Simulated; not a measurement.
# How settings change the result for amorphous Si0.5Ge0.5 (532 atoms), part 4 of 4

Aim: see how far forces, energy and pressure of amorphous Si0.5Ge0.5 (532 atoms) move when the settings change, and what each change costs. A setting counts as converged where the r.m.s. difference of forces stays under 1 % of the r.m.s. force.

Kohn-Sham DFT, PBE, PAW (set soft_1), plane waves.

The cell: 266 Si and 266 Ge. The quench rate of 100 K/ps far exceeds what a furnace or splat quench reaches. The starting topology of bonds comes from the classical model. The Brillouin zone is sampled at Γ only, in a cell whose shortest periodic width is 23 Å.

So far. Step 12 (Cutoff 200 eV): Forces differ from the reference by 52 meV/Å r.m.s., 12 % of their size, far over a tolerance of 1 %; the energy by +2004 meV/atom and the pressure by +0.84 GPa. The setting is coarser than the default on purpose. Step 13 (Other settings): Forces differ from the reference by 47 meV/Å r.m.s., 11 % of their size; the pressure by -2.0 GPa.

### Step 15. What the reference run shows (continued)

The levels nearest the highest filled one (over half full), pooled over k-points and spins:

| level less the highest filled one (eV) | occupation |
| --- | --- |
| -0.0472 | 1.87 |
| -0.0364 | 1.77 |
| -0.0234 | 1.59 |
| -0.0148 | 1.44 |
| -0.005 | 1.24 |
| 0 | 1.13 |
| 0.0155 | 0.784 |
| 0.022 | 0.648 |
| 0.0306 | 0.483 |
| 0.0386 | 0.353 |
| 0.042 | 0.306 |
| 0.0497 | 0.215 |

Mean intrinsic-atomic-orbital charges: Ge -0.04, Si +0.04 e. Charges this small depend on the projection, at times even in sign.

### Step 16. Local order

Bonds and neighbours are counted at the geometry of the runs.

Density 3.87 g/cm³, 21.62 Å³ an atom.

Pair distribution functions g(r), in bins of 0.2 Å:

| r (Å) | total | Ge-Ge | Ge-Si | Si-Si |
| --- | --- | --- | --- | --- |
| 2.20 | 0.12 | 0.03 | 0.04 | 0.38 |
| 2.40 | 3.73 | 2.67 | 3.78 | 4.69 |
| 2.60 | 1.90 | 2.60 | 1.92 | 1.19 |
| 2.80 | 0.21 | 0.49 | 0.17 | 0.02 |
| 3.00 | 0.11 | 0.04 | 0.16 | 0.10 |
| 3.20 | 0.41 | 0.40 | 0.39 | 0.46 |
| 3.40 | 0.56 | 0.50 | 0.52 | 0.71 |
| 3.60 | 1.04 | 1.02 | 1.10 | 0.95 |
| 3.80 | 1.61 | 1.67 | 1.50 | 1.81 |
| 4.00 | 1.76 | 1.42 | 1.85 | 1.94 |
| 4.20 | 1.42 | 1.49 | 1.46 | 1.26 |
| 4.40 | 1.03 | 1.11 | 1.02 | 0.99 |
| 4.60 | 0.81 | 0.78 | 0.84 | 0.78 |
| 4.80 | 0.80 | 0.85 | 0.77 | 0.79 |
| 5.00 | 0.83 | 0.78 | 0.90 | 0.74 |
| 5.20 | 0.79 | 0.90 | 0.77 | 0.72 |
| 5.40 | 0.89 | 0.91 | 0.88 | 0.89 |
| 5.60 | 0.99 | 0.94 | 0.96 | 1.07 |
| 5.80 | 1.08 | 1.05 | 1.06 | 1.12 |
| 6.00 | 1.14 | 1.14 | 1.13 | 1.17 |
| 6.20 | 1.06 | 1.09 | 1.00 | 1.13 |
| 6.40 | 1.02 | 1.06 | 1.04 | 0.95 |
| 6.60 | 0.91 | 0.80 | 0.93 | 0.96 |
| 6.80 | 0.94 | 0.96 | 0.91 | 0.97 |
| 7.00 | 1.01 | 1.02 | 1.00 | 1.01 |
| 7.20 | 1.04 | 1.05 | 1.04 | 1.03 |
| 7.40 | 1.00 | 0.98 | 1.00 | 1.02 |
| 7.60 | 1.04 | 1.06 | 1.03 | 1.02 |

Bonds by pair of elements; cutoffs follow the first minimum of g(r), held within bounds set by covalent radii, and pairs that aren't listed don't count as bonded:

| pair A-B | cutoff (Å) | bonds | mean length (Å) | spread (Å) | shortest (Å) | B about A | A about B |
| --- | --- | --- | --- | --- | --- | --- | --- |
| Ge-Ge | 2.98 | 286 | 2.54 | 0.11 | 2.29 | 2.15 | 2.15 |
| Ge-Si | 2.93 | 562 | 2.49 | 0.098 | 2.28 | 2.11 | 2.11 |
| Si-Si | 2.88 | 285 | 2.43 | 0.092 | 2.20 | 2.14 | 2.14 |

How many atoms have how many bonded neighbours:

| element | mean | 3 | 4 | 5 | 6 |
| --- | --- | --- | --- | --- | --- |
| Ge | 4.26 | 2 | 196 | 64 | 4 |
| Si | 4.26 | 5 | 191 | 67 | 3 |

Rings of the network by King's shortest-path rule, up to 12 atoms, one path for each pair of neighbours; H, halogens, alkali and alkaline-earth atoms are left out, and the last column divides by all other atoms, bonded or not:

| ring size (atoms) | rings | per network atom |
| --- | --- | --- |
| 3 | 15 | 0.028 |
| 4 | 90 | 0.169 |
| 5 | 387 | 0.727 |
| 6 | 475 | 0.893 |
| 7 | 282 | 0.53 |
| 8 | 38 | 0.071 |
| 9 | 1 | 0.002 |

For some of the pairs, g(r) has its first main peak near 2.5 Å (Ge-Ge), 2.5 Å (Ge-Si) and 2.4 Å (Si-Si). By these cutoffs 74 % of Ge atoms have 4 and 72 % of Si atoms have 4 bonded neighbours. Rings of 6 atoms are the most common (37 % of those counted); sizes run from 3 to 9.

The surroundings of Ge419, which has 6 bonded neighbours where the commonest count for Ge is 4, nearest first, numbered as they follow in the input and with coordinates relative to it.

| atom | x | y | z | distance (Å) | bonds | intrinsic-atomic-orbital charge (e) | Fx | Fy | Fz (eV/Å) |
| --- | --- | --- | --- | --- | --- | --- | --- | --- | --- |
| Ge419 | 0.00 | 0.00 | 0.00 | 0.00 | 6 | -0.10 | -0.30 | -0.44 | -0.75 |
| Ge470 | 0.30 | 1.09 | 2.17 | 2.45 | 4 | -0.03 | -0.16 | 0.60 | 1.37 |
| Si181 | -1.73 | -1.78 | 0.10 | 2.49 | 4 | 0.12 | 0.73 | -1.03 | -0.40 |
| Si264 | 1.34 | -1.65 | 1.32 | 2.50 | 4 | 0.09 | 0.31 | -0.15 | 0.72 |
| Si210 | -1.58 | 1.78 | -0.89 | 2.54 | 4 | 0.06 | -0.44 | 0.06 | 0.03 |
| Si146 | 2.11 | 1.01 | -1.10 | 2.59 | 5 | 0.04 | 0.34 | 0.32 | -0.07 |
| Ge464 | -0.68 | -0.62 | -2.66 | 2.81 | 4 | 0.00 | -0.48 | 0.14 | 0.13 |
| Si69 | 0.40 | 2.79 | -1.66 | 3.27 | 4 | 0.00 | 0.25 | -0.25 | 0.64 |
| Ge324 | 2.91 | -1.18 | -1.99 | 3.72 | 4 | -0.08 | 0.38 | 0.16 | 0.33 |
| Ge299 | 2.56 | 0.23 | 2.79 | 3.79 | 5 | -0.09 | -0.09 | -0.08 | -0.04 |
| Si103 | 2.56 | -2.81 | -0.27 | 3.81 | 4 | 0.04 | -0.63 | -0.18 | -0.44 |
| Ge322 | -3.72 | -0.94 | 0.81 | 3.92 | 4 | -0.05 | -1.04 | 1.04 | -0.06 |
| Ge406 | 3.63 | 1.43 | 0.80 | 3.98 | 4 | -0.02 | -0.23 | -0.64 | 0.23 |

The column of bonds counts only the pairs Ge-Ge within 2.98 Å, Ge-Si within 2.93 Å, Si-Si within 2.88 Å; other neighbours, such as metal atoms beside each other in a compound, aren't counted, and periodic images can show an atom twice.

### Step 17. Outcome

| Quantity | Value |
| --- | --- |
| free energy per atom | -2465.0584 eV/atom |
| pressure | 1.254 GPa |
| r.m.s. force component | 0.4359 eV/Å |
| wall time of the 10 DFT runs | 5.7 min |

In words: Tightening the reference moves its forces by 0.024 % with a cutoff of 600 eV, within the tolerance. No finished run tests a denser k-mesh on its own, so convergence there is open, and in a cell without a clear gap sampling can be the largest error. Of the other numerical variants, support functions high (0.036 %) and support functions low (0.094 %) stay within 1 % of the reference; cutoff 200 eV (12 %) lies over 1 %. Dispersion D3(BJ) (7.2 %) and crystal.symmetry.detect = false, hamiltonian.dispersion = "d4" and scf.convergence.dr2_threshold = 0.0001 (11 %) is in doubt, since the dispersion model switches parameters near this geometry. Among the changes of functional, dispersion, potentials or spin set against this reference that can be judged, functional r2SCAN (500 eV) moves the forces most, by 91 meV/Å r.m.s. (21 %). Left aside here: dispersion D3(BJ) (32 meV/Å), spin polarised (0.002 meV/Å) and crystal.symmetry.detect = false, hamiltonian.dispersion = "d4" and scf.convergence.dr2_threshold = 0.0001 (47 meV/Å). Differences between support functions and plane waves include what basis error the plane-wave run still has.

14 levels are partly filled, by over 2 % (at Γ alone): no clear gap opens at this level. Levels of broken or missing bonds inside a gap of the host would look the same. By these cutoffs 74 % of Ge atoms have 4 and 72 % of Si atoms have 4 bonded neighbours.

**Limits.** In the spin-polarised runs the search for a state of lower energy was switched off. The force components of 0.44 eV/Å r.m.s. reflect the temperature of the frame as well as the gap between the generating potential and DFT. The pressure of a single frame lacks the kinetic term.

Wall times in the study that this comes from, which may hold more runs than are used here (SiGe, 532 atoms), all on 1 × NVIDIA GB200 (shared by up to 2 runs) with 32 threads of Arm Neoverse V2, shared host:

| run | level | k-mesh | cutoff | runs | wall time |
| --- | --- | --- | --- | --- | --- |
| SCF and DOS | PBE | 1×1×1 | 420 eV | 1 | 28 s |
| SCF and DOS | PBE, low-accuracy support functions | 1×1×1 | 420 eV | 1 | 20 s |
| SCF and DOS | PBE | 1×1×1 | 600 eV | 1 | 46 s |
| SCF and DOS | PBE+D3(BJ) | 1×1×1 | 420 eV | 1 | 26 s |
| SCF and DOS (ended with an error) | PBE | 2×2×2 | – | 2 | 27 to 37 s each |
| SCF and DOS | revPBE | 1×1×1 | 420 eV | 1 | 29 s |
| SCF and DOS | PBE, spin-polarised | 1×1×1 | 420 eV | 1 | 42 s |
| SCF and DOS | r2SCAN | 1×1×1 | 500 eV | 1 | 58 s |
| SCF and DOS | PBE, high-accuracy support functions | 1×1×1 | 420 eV | 1 | 53 s |
| SCF and DOS (altered settings) | PBE | 1×1×1 | 200 eV | 1 | 14 s |
| SCF and DOS (altered settings) | PBE+D4 | 1×1×1 | 420 eV | 1 | 27 s |

[Hosts, paths, dates, database ids (printed as entryN), source tags and the programs' standing remarks are cut or masked in the printed files.]
